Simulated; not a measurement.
**K on Ru(0001): change of the work function**

How does one ordered layer of K (hcp site) change the work function of Ru(0001), and what dipole does each adsorbate carry?

Main program and level: unnamed code; plane-wave DFT, PBE, built-in PAW.

### Step 1. Set-up

The cell holds 4 atoms: 4 Ru. Its edges and angles: a = 2.700 Å, b = 2.700 Å, c = 24.415 Å, α = 90.0°, β = 90.0°, γ = 60.0°. Vacuum lies along c.

### Step 2. The clean slab

The bare slab comes first, as the zero from which every change is counted. The two lowest layers are held at bulk places and the upper ones relax. The dipole correction removes the false field that a one-sided slab makes across the periodic vacuum, so each face gets a flat vacuum level of its own.

input.yaml reads:

```yaml
crystal:
  lattice:
    - [2.7, 0.0, 0.0]
    - [1.35, 2.3382685902, 0.0]
    - [0.0, 0.0, 24.4152]
  atoms:
    - { symbol: Ru, position: [0.6666666667, 0.6666666667, 0.3686228251] }
    - { symbol: Ru, position: [0.0, 0.0, 0.4562076084] }
    - { symbol: Ru, position: [0.6666666667, 0.6666666667, 0.5437923916] }
    - { symbol: Ru, position: [0.0, 0.0, 0.6313771749] }
kpoints:
  mp_grid: { grid: [13, 13, 1] }
hamiltonian:
  xc: pbe
scf:
  occupations: { method: fermi_dirac, width: 0.1 }
  convergence: { dr2_threshold: 1.0e-08 }
efield:
  axis: 3
  dipole_correction: true
  ramp_position: 0.97
  ramp_width: 0.06
relax:
  f_tol: 0.02
  max_steps: 60
  constraints: [{ sites: [0, 1] }]
output:
  write_potential: true
  write_density: true
  volumetric_format: npy
```

The run is started by

```
dft run input.yaml --threads 4 --pin off --max-ram 6144MiB --backend cpu --events-out ev --progress --plain --runs-dir out
```

Numbers of over 12 decimals in the logs are rounded to 6 here.

Output:

```text
Engine: dft, aarch64-unknown-linux-gnu
Pseudopotentials: kind: paw
Pseudopotential: Ru, paw, valence charge 16, recommended cutoff 420 eV (normal), Ru.paw
Functional definition: PBE
  parameter kappa = 0.804
  parameter beta = 0.066725
  exchange = pbe_x(kappa = kappa, mu = beta*pi^2/3)
  correlation = pbe_c(beta = beta)
Crystal: 4 atoms, lattice volume = 154.141 Å³
Basis set: ecut = 420 eV, 3063 PW (Γ), exchange–correlation on 40×40×360 points (8 copies of the dense FFT grid, shifted against one another)
Bands: 39, of which v1, the nominal top of the filled ones, is band 32 counted from 1 (31 counted from 0)
Symmetry: 6 space group operations
k-points: 21 of 169 (time reversal used)
Non-local potential: Ru, projectors of the file, l = 0: 3, l = 1: 2, l = 2: 2, l = 3: 1
PAW form: soft (Blöchl's): semilocal exchange-correlation on the pseudo side does not see the compensation charge
PAW one-centre angular grid: Ru, 590 points (default); XC on 64 Gauss nodes
Initial density: superposition of atomic densities (neutral atoms: chi_scale 0, normalization atom), corrected by the library's trained network
Initial wavefunctions: pseudopotential atomic-orbital guess
Functional: x = pbe(κ = 0.804, μ = 0.219515), c = pbe(β = 0.066725)
SCF iter   1: F=—  HF=-23512.720402 eV  |F-HF|=—  |Δ(HF+E_count)|=         —  Δρ=7.21e-3  dr2=2.92e-1  ethr=1.77e-3  p=0.000 e·Å  D=2.55e-14 V/Å  ΔV_dip=-0.00 eV  dr2_dipole=1.56e-7  V_vac-E_F(+/−)=4.74/4.74 eV  ⟨swp⟩=7.6  Hψ=3643  notcnv=0
efield: sawtooth ramp at fractional position 0.9700 (set: `efield.ramp_position`, or a place that a band, a saddle search or an elastic batch's reference lends), width 0.0600; the density the first Hamiltonian is built on has a dipole p = 0.000 e·Å; the dipole correction subtracts the counter field D = 2.55e-14 V/Å, which shifts the + side's vacuum level by -0.00 eV against the − side's; the planar-averaged density in the ramp window peaks in size at 5.1e-6 e/Å³
preconditioner: auto → LDOS  [metal: Δε(μ)=0.017 eV  Ē_g=4.714 eV  σ=0.100 eV  W_gap=0.04  n_scr=18 (ndim 8)  ℏωp=16.9 eV  f_vac=0.584  D(μ)=4.86/eV (n_scr^D=18)  β→1.0]
SCF iter   2: F=—  HF=-23512.718036 eV  |F-HF|=—  |Δ(HF+E_count)|=   2.37e-3  Δρ=2.12e-3  dr2=1.05e-2  ethr=4.56e-4  p=0.000 e·Å  D=5.18e-6 V/Å  ΔV_dip=-0.00 eV  dr2_dipole=1.82e-9  V_vac-E_F(+/−)=4.99/4.99 eV  ⟨swp⟩=1.2  Hψ=993  notcnv=0
SCF iter   3: F=—  HF=-23512.716639 eV  |F-HF|=—  |Δ(HF+E_count)|=   1.40e-3  Δρ=6.12e-4  dr2=8.22e-4  ethr=1.63e-5  p=0.000 e·Å  D=1.15e-5 V/Å  ΔV_dip=-0.00 eV  dr2_dipole=2.13e-7  V_vac-E_F(+/−)=5.04/5.04 eV  ⟨swp⟩=2.3  Hψ=1371  notcnv=0
SCF iter   4: F=—  HF=-23512.716589 eV  |F-HF|=—  |Δ(HF+E_count)|=   5.04e-5  Δρ=1.81e-4  dr2=1.93e-4  ethr=1.28e-6  p=-0.000 e·Å  D=-3.23e-6 V/Å  ΔV_dip=0.00 eV  dr2_dipole=9.99e-8  V_vac-E_F(+/−)=5.06/5.06 eV  ⟨swp⟩=2.1  Hψ=1241  notcnv=0
SCF iter   5: F=—  HF=-23512.716566 eV  |F-HF|=—  |Δ(HF+E_count)|=   2.24e-5  Δρ=7.56e-5  dr2=1.96e-5  ethr=3.02e-7  p=0.000 e·Å  D=1.91e-6 V/Å  ΔV_dip=-0.00 eV  dr2_dipole=1.49e-9  V_vac-E_F(+/−)=5.07/5.07 eV  ⟨swp⟩=3.3  Hψ=1516  notcnv=0
SCF iter   6: F=—  HF=-23512.716563 eV  |F-HF|=—  |Δ(HF+E_count)|=   3.48e-6  Δρ=2.78e-5  dr2=1.72e-6  ethr=3.06e-8  p=-0.000 e·Å  D=-7.33e-7 V/Å  ΔV_dip=0.00 eV  dr2_dipole=7.78e-10  V_vac-E_F(+/−)=5.08/5.08 eV  ⟨swp⟩=2.2  Hψ=1233  notcnv=0
SCF iter   7: F=—  HF=-23512.716565 eV  |F-HF|=—  |Δ(HF+E_count)|=   1.72e-6  Δρ=9.74e-6  dr2=1.48e-7  ethr=2.69e-9  p=-0.000 e·Å  D=-5.60e-7 V/Å  ΔV_dip=0.00 eV  dr2_dipole=2.97e-14  V_vac-E_F(+/−)=5.08/5.08 eV  ⟨swp⟩=2.7  Hψ=1590  notcnv=0
SCF iter   8: F=—  HF=-23512.716565 eV  |F-HF|=—  |Δ(HF+E_count)|=   3.56e-7  Δρ=2.95e-6  dr2=1.12e-8  ethr=2.32e-10  p=-0.000 e·Å  D=-3.49e-8 V/Å  ΔV_dip=0.00 eV  dr2_dipole=1.59e-13  V_vac-E_F(+/−)=5.08/5.08 eV  ⟨swp⟩=2.6  Hψ=1366  notcnv=0
SCF iter   9: F=-23512.716565 eV  HF=-23512.716565 eV  |F-HF|=3.58e-9  |Δ(HF+E_count)|=   3.47e-8  Δρ=6.53e-7  dr2=8.38e-10  ethr=1.56e-11  p=-0.000 e·Å  D=-1.31e-7 V/Å  ΔV_dip=0.00 eV  dr2_dipole=9.49e-12  V_vac-E_F(+/−)=5.08/5.08 eV  ⟨swp⟩=10.1  Hψ=5922  notcnv=0
SCF 1 converged in 9 iterations: F = -23512.716565 eV  dr2 = 8.38e-10
  greatest PAW one-centre occupation: 0.998 electrons in one spin orbital (limit 2), on the Ru atom at site 3 (counted from 0), in its partial waves of l = 0
relax step   1: F+E_penalty+E_count = -23512.71656510 eV  Δ(F+E_penalty+E_count) = +0.000e0 eV  max|allowed force component| = 5.687e-1 eV/Å  Δτ_max = 0.0000 Å  (9 SCF iters, accepted)
Initial density: handed on by an earlier stage of this run
Initial wavefunctions: those handed on with the density
iter 1 solved again at ethr=3.28e-4 eV; its pass at ethr=3.10e-3 eV (dr2=2.10e-1 eV) is discarded
SCF iter   1: F=—  HF=-23512.734557 eV  |F-HF|=—  |Δ(HF+E_count)|=         —  Δρ=4.55e-3  dr2=1.86e-1  ethr=3.28e-4  p=-0.000 e·Å  D=-1.64e-8 V/Å  ΔV_dip=0.00 eV  dr2_dipole=5.81e-2  V_vac-E_F(+/−)=5.07/5.07 eV  ⟨swp⟩=1.4  Hψ=2543  notcnv=0
efield: sawtooth ramp at fractional position 0.9700 (set: `efield.ramp_position`, or a place that a band, a saddle search or an elastic batch's reference lends), width 0.0600; the density the first Hamiltonian is built on has a dipole p = -0.000 e·Å; the dipole correction subtracts the counter field D = -1.64e-8 V/Å, which shifts the + side's vacuum level by +0.00 eV against the − side's; the planar-averaged density in the ramp window peaks in size at 1.2e-6 e/Å³
preconditioner: auto → LDOS  [metal: Δε(μ)=0.006 eV  Ē_g=4.782 eV  σ=0.100 eV  W_gap=0.01  n_scr=18 (ndim 8)  ℏωp=16.9 eV  f_vac=0.589  D(μ)=4.90/eV (n_scr^D=18)  β→1.0]
SCF iter   2: F=—  HF=-23512.731296 eV  |F-HF|=—  |Δ(HF+E_count)|=   3.26e-3  Δρ=1.54e-3  dr2=8.45e-3  ethr=2.91e-4  p=0.001 e·Å  D=1.44e-3 V/Å  ΔV_dip=-0.04 eV  dr2_dipole=7.65e-4  V_vac-E_F(+/−)=5.02/5.06 eV  ⟨swp⟩=1.8  Hψ=925  notcnv=0
SCF iter   3: F=—  HF=-23512.731483 eV  |F-HF|=—  |Δ(HF+E_count)|=   1.87e-4  Δρ=1.65e-3  dr2=1.01e-2  ethr=1.32e-5  p=0.002 e·Å  D=1.86e-3 V/Å  ΔV_dip=-0.05 eV  dr2_dipole=1.82e-4  V_vac-E_F(+/−)=5.02/5.07 eV  ⟨swp⟩=3.0  Hψ=1759  notcnv=0
SCF iter   4: F=—  HF=-23512.729034 eV  |F-HF|=—  |Δ(HF+E_count)|=   2.45e-3  Δρ=2.70e-4  dr2=2.25e-4  ethr=1.32e-5  p=0.002 e·Å  D=1.79e-3 V/Å  ΔV_dip=-0.04 eV  dr2_dipole=1.54e-5  V_vac-E_F(+/−)=5.02/5.06 eV  ⟨swp⟩=2.4  Hψ=1265  notcnv=0
SCF iter   5: F=—  HF=-23512.728993 eV  |F-HF|=—  |Δ(HF+E_count)|=   4.01e-5  Δρ=6.51e-5  dr2=1.55e-5  ethr=3.52e-7  p=0.001 e·Å  D=1.73e-3 V/Å  ΔV_dip=-0.04 eV  dr2_dipole=4.01e-7  V_vac-E_F(+/−)=5.02/5.06 eV  ⟨swp⟩=3.1  Hψ=1625  notcnv=0
SCF iter   6: F=—  HF=-23512.729002 eV  |F-HF|=—  |Δ(HF+E_count)|=   8.14e-6  Δρ=2.78e-5  dr2=1.49e-6  ethr=2.41e-8  p=0.002 e·Å  D=1.76e-3 V/Å  ΔV_dip=-0.04 eV  dr2_dipole=2.31e-8  V_vac-E_F(+/−)=5.02/5.06 eV  ⟨swp⟩=2.4  Hψ=1314  notcnv=0
SCF iter   7: F=—  HF=-23512.729002 eV  |F-HF|=—  |Δ(HF+E_count)|=   8.52e-7  Δρ=7.79e-6  dr2=1.88e-7  ethr=2.33e-9  p=0.002 e·Å  D=1.79e-3 V/Å  ΔV_dip=-0.04 eV  dr2_dipole=6.00e-9  V_vac-E_F(+/−)=5.01/5.06 eV  ⟨swp⟩=3.0  Hψ=1526  notcnv=0
SCF iter   8: F=—  HF=-23512.729003 eV  |F-HF|=—  |Δ(HF+E_count)|=   1.32e-7  Δρ=2.85e-6  dr2=2.67e-8  ethr=2.94e-10  p=0.002 e·Å  D=1.79e-3 V/Å  ΔV_dip=-0.04 eV  dr2_dipole=5.35e-11  V_vac-E_F(+/−)=5.01/5.06 eV  ⟨swp⟩=2.5  Hψ=1352  notcnv=0
SCF iter   9: F=-23512.729003 eV  HF=-23512.729003 eV  |F-HF|=7.77e-9  |Δ(HF+E_count)|=   7.55e-8  Δρ=1.13e-6  dr2=3.58e-9  ethr=1.56e-11  p=0.002 e·Å  D=1.80e-3 V/Å  ΔV_dip=-0.04 eV  dr2_dipole=3.40e-10  V_vac-E_F(+/−)=5.01/5.06 eV  ⟨swp⟩=10.7  Hψ=6234  notcnv=0
SCF 2 converged in 9 iterations: F = -23512.729003 eV  dr2 = 3.58e-9
relax step   2: F+E_penalty+E_count = -23512.72900266 eV  Δ(F+E_penalty+E_count) = -1.244e-2 eV  max|allowed force component| = 2.629e-1 eV/Å  Δτ_max = 0.0691 Å  (9 SCF iters, accepted)
SCF iter   1: F=—  HF=-23512.733546 eV  |F-HF|=—  |Δ(HF+E_count)|=         —  Δρ=2.32e-3  dr2=4.65e-2  ethr=6.05e-4  p=0.002 e·Å  D=1.80e-3 V/Å  ΔV_dip=-0.04 eV  dr2_dipole=1.26e-2  V_vac-E_F(+/−)=5.02/5.06 eV  ⟨swp⟩=2.4  Hψ=1350  notcnv=0
efield: sawtooth ramp at fractional position 0.9700 (set: `efield.ramp_position`, or a place that a band, a saddle search or an elastic batch's reference lends), width 0.0600; the density the first Hamiltonian is built on has a dipole p = 0.002 e·Å; the dipole correction subtracts the counter field D = 1.80e-3 V/Å, which shifts the + side's vacuum level by -0.04 eV against the − side's; the planar-averaged density in the ramp window peaks in size at 1.5e-6 e/Å³
preconditioner: auto → LDOS  [metal: Δε(μ)=0.016 eV  Ē_g=4.749 eV  σ=0.100 eV  W_gap=0.04  n_scr=18 (ndim 8)  ℏωp=16.9 eV  f_vac=0.586  D(μ)=4.94/eV (n_scr^D=18)  β→1.0]
SCF iter   2: F=—  HF=-23512.732789 eV  |F-HF|=—  |Δ(HF+E_count)|=   7.57e-4  Δρ=7.23e-4  dr2=2.24e-3  ethr=7.27e-5  p=0.001 e·Å  D=1.69e-3 V/Å  ΔV_dip=-0.04 eV  dr2_dipole=5.51e-4  V_vac-E_F(+/−)=5.02/5.06 eV  ⟨swp⟩=1.2  Hψ=991  notcnv=0
SCF iter   3: F=—  HF=-23512.732656 eV  |F-HF|=—  |Δ(HF+E_count)|=   1.33e-4  Δρ=6.97e-4  dr2=1.49e-3  ethr=3.49e-6  p=0.001 e·Å  D=1.11e-3 V/Å  ΔV_dip=-0.03 eV  dr2_dipole=1.08e-4  V_vac-E_F(+/−)=5.03/5.06 eV  ⟨swp⟩=3.0  Hψ=1765  notcnv=0
SCF iter   4: F=—  HF=-23512.732358 eV  |F-HF|=—  |Δ(HF+E_count)|=   2.98e-4  Δρ=2.53e-4  dr2=1.97e-4  ethr=2.33e-6  p=0.001 e·Å  D=1.15e-3 V/Å  ΔV_dip=-0.03 eV  dr2_dipole=3.60e-5  V_vac-E_F(+/−)=5.03/5.06 eV  ⟨swp⟩=2.0  Hψ=1128  notcnv=0
SCF iter   5: F=—  HF=-23512.732332 eV  |F-HF|=—  |Δ(HF+E_count)|=   2.65e-5  Δρ=4.90e-5  dr2=9.78e-6  ethr=3.08e-7  p=0.001 e·Å  D=1.25e-3 V/Å  ΔV_dip=-0.03 eV  dr2_dipole=9.24e-7  V_vac-E_F(+/−)=5.03/5.06 eV  ⟨swp⟩=2.2  Hψ=1308  notcnv=0
SCF iter   6: F=—  HF=-23512.732330 eV  |F-HF|=—  |Δ(HF+E_count)|=   2.10e-6  Δρ=1.38e-5  dr2=4.37e-7  ethr=1.53e-8  p=0.001 e·Å  D=1.26e-3 V/Å  ΔV_dip=-0.03 eV  dr2_dipole=8.07e-9  V_vac-E_F(+/−)=5.03/5.06 eV  ⟨swp⟩=2.5  Hψ=1587  notcnv=0
SCF iter   7: F=—  HF=-23512.732330 eV  |F-HF|=—  |Δ(HF+E_count)|=   1.59e-7  Δρ=4.30e-6  dr2=5.39e-8  ethr=6.84e-10  p=0.001 e·Å  D=1.26e-3 V/Å  ΔV_dip=-0.03 eV  dr2_dipole=8.06e-9  V_vac-E_F(+/−)=5.03/5.06 eV  ⟨swp⟩=2.8  Hψ=1596  notcnv=0
SCF iter   8: F=-23512.732330 eV  HF=-23512.732330 eV  |F-HF|=9.12e-9  |Δ(HF+E_count)|=   4.31e-8  Δρ=1.41e-6  dr2=7.22e-9  ethr=1.56e-11  p=0.001 e·Å  D=1.26e-3 V/Å  ΔV_dip=-0.03 eV  dr2_dipole=1.61e-10  V_vac-E_F(+/−)=5.03/5.06 eV  ⟨swp⟩=11.0  Hψ=6417  notcnv=0
SCF 3 converged in 8 iterations: F = -23512.732330 eV  dr2 = 7.22e-9
relax step   3: F+E_penalty+E_count = -23512.73233009 eV  Δ(F+E_penalty+E_count) = -3.327e-3 eV  max|allowed force component| = 1.603e-2 eV/Å  Δτ_max = 0.0311 Å  (8 SCF iters, accepted)
NSCF: frozen V_eff on 21 k-points
the band table was solved once a step of the walk had ended and its energy, with any forces and stress, was formed, with the checks that follow a solve (3588 applications of the Hamiltonian). They found nothing against the state; the energy, forces and stress were not computed again (output.eigenvalues in the input reference)
WARN: The input density's exchange-correlation potential varies sharply where the density is thin. Do not read a vacuum level from v_tot or v_xc, or from such a field of the output density. On a cell that repeats whose density bears no net charge and no dipole along the vacuum's axis use v_es (v_loc + v_h of the components); under efield.dipole_correction with no amplitude use v_es + v_field, which holds any external [...]
SCF converged after 8 iterations
Free energy (F): -23512.732330 eV
Harris-Foulkes:  -23512.732330 eV  (|F-HF|=9.12e-9)
Internal energy: -23512.571401 eV  (E = F + TS)
E sigma→0 (E₀):  -23512.651866 eV
Entropy (-TS):   -0.160929 eV (-40.232 meV/atom)
Fermi energy:    5.082698 eV
Dipole field:    D = 0.001282 V/Å  (p = 0.001092 e·Å, saw-weighted, corrected)
Work function:   Φ+ = 5.0297 eV   Φ− = 5.0610 eV
Levels:          The Fermi level and band energies are counted from a zero that moves with the ramp; work functions are not
--- Per-component energies (eV) ---
  E_band       = -1381.779936
  E_kinetic    = 2053.729410
  E_local      = -108503.048941  (includes V_loc(G=0)·N_el)
  E_nonlocal   = 1374.272099
  E_hartree    = 52766.973223
  E_xc         = -759.275095
  E_vxc        = -952.836403  (∫ρ·V_xc dr)
  E_paw        = -13843.631280  (= ΣΔE_a)
  E_vpaw       = -887.854998  (= ΣTr[D̂ρ^β])
  E_aug_tail   = -0.000771  (compensation charges beyond the density's cutoff)
  E_efield     = 0.000001  (sawtooth field / dipole correction)
  E_vefield    = 0.000354  (∫n·V_field dr)
  E_ewald      = 43398.409952
  E_smearing   = -0.160929  (= −TS)
  E_closure    = -0.000000  (closes the sum)
  Σ components = -23512.732330   (vs F -23512.732330, Δ=0.00e0)
--- Forces (eV/Å), atoms counted from 1 ---
  atom   1  Ru     0.00000000     0.00000000     0.52167281
  atom   2  Ru    -0.00000000     0.00000000    -0.50687210
  atom   3  Ru    -0.00000000    -0.00000000    -0.01602522
  atom   4  Ru    -0.00000000     0.00000000     0.00121744
  max |Σ_I F_I| component: 7.07e-6 eV/Å
--- Band table (eV; the first three rows and the last of 21) ---
  k-point 0: bands = [... 28 lower, 3.1048, 3.1048, 3.3074, 4.2667, 4.2667, 5.1722, 5.2424, 5.2424, ... 3 higher]
  k-point 1: bands = [... 28 lower, 3.1072, 3.2475, 3.3708, 4.1224, 4.2142, 4.7442, 5.0216, 5.1917, ... 3 higher]
  k-point 2: bands = [... 28 lower, 3.2440, 3.4232, 3.6628, 3.6911, 4.1403, 4.2651, 4.7995, 5.1010, ... 3 higher]
  k-point 20: bands = [... 28 lower, 3.1763, 3.8359, 4.4677, 5.6416, 5.6738, 5.8513, 6.2428, 6.4258, ... 3 higher]
--- Relaxed structure (3 steps of the walk, 3 accepted, 0 SCFs on fresh bases) ---
  F+E_penalty+E_count = -23512.73233009 eV   max|allowed force component| = 1.603e-2 eV/Å
  atoms:
    - { symbol: Ru, position: [0.666667, 0.666667, 0.3686228251] }
    - { symbol: Ru, position: [0.0, 0.0, 0.456208] }
    - { symbol: Ru, position: [0.666667, 0.666667, 0.544645] }
    - { symbol: Ru, position: [-1.5625773380187427e-18, 0, 0.629821] }
```

Wall time 8.2 s (4 threads of Arm Neoverse V2, shared host); peak memory 0.53 GiB.

Relaxation path:

```tsv
step	energy less that of the first step (eV)	largest force component (eV/Å)
1	0.0000	0.5687
2	-0.0124	0.2629
3	-0.0158	0.0160
```

Forces are held to the 6 operations that the run works with; a distortion that breaks them can't arise in this run.

The atoms that moved most (Å):

```tsv
atom	dx	dy	dz	length
Ru4	0.000	0.000	-0.038	0.038
Ru3	0.000	0.000	0.021	0.021
```

Final coordinates:

```xyz
4
Lattice="2.7000 0.0000 0.0000 1.3500 2.3383 0.0000 0.0000 0.0000 24.4152" Properties=species:S:1:pos:R:3
Ru    2.7000    1.5588    9.0000
Ru    0.0000    0.0000   11.1384
Ru    2.7000    1.5588   13.2976
Ru    0.0000    0.0000   15.3772
```

This step gave:

```
energy at zero smearing        : -23512.6519 eV
work function, upper face      : 5.030 eV
work function, lower face      : 5.061 eV
dipole along the normal        : 0.001092 e·Å
step between the vacuum levels : -0.03130 eV
```

Running mean over 2.138 Å of the planar mean; the ramp of the sawtooth is left out. Electron's electrostatic potential energy less the Fermi level against z:

```tsv
z (Å)	electron's electrostatic potential energy less the Fermi level (eV)
3	5.06
4	5.06
5	5.05
6	4.97
7	3.92
8	-6.29
9	-14.3
10	-14.7
11	-14.8
12	-14.6
13	-14.9
14	-15.5
15	-14.9
16	-11.4
17	1.86
18	4.79
19	5.01
20	5.03
21	5.03
```

The relaxation took 3 steps and lowered the energy by 0.016 eV; the largest force on the free atoms ends at 0.016 eV/Å.

The work function of the upper face is 5.03 eV.

(Continued in part 2 of 4.)

[Logs are printed without paths, hosts, clocks, repeated set-up lines and the standing remarks that a program may print on its own settings, such as how far it seeks lower states.]

[Hosts, paths, dates, database ids (printed as entryN), source tags and the programs' standing remarks are cut or masked in the printed files.]

[Maps of the electrostatic potential energy from the program leave out the sawtooth potential of an applied field or a dipole correction, so their vacuum need not be flat; planar profiles and work functions include it.]
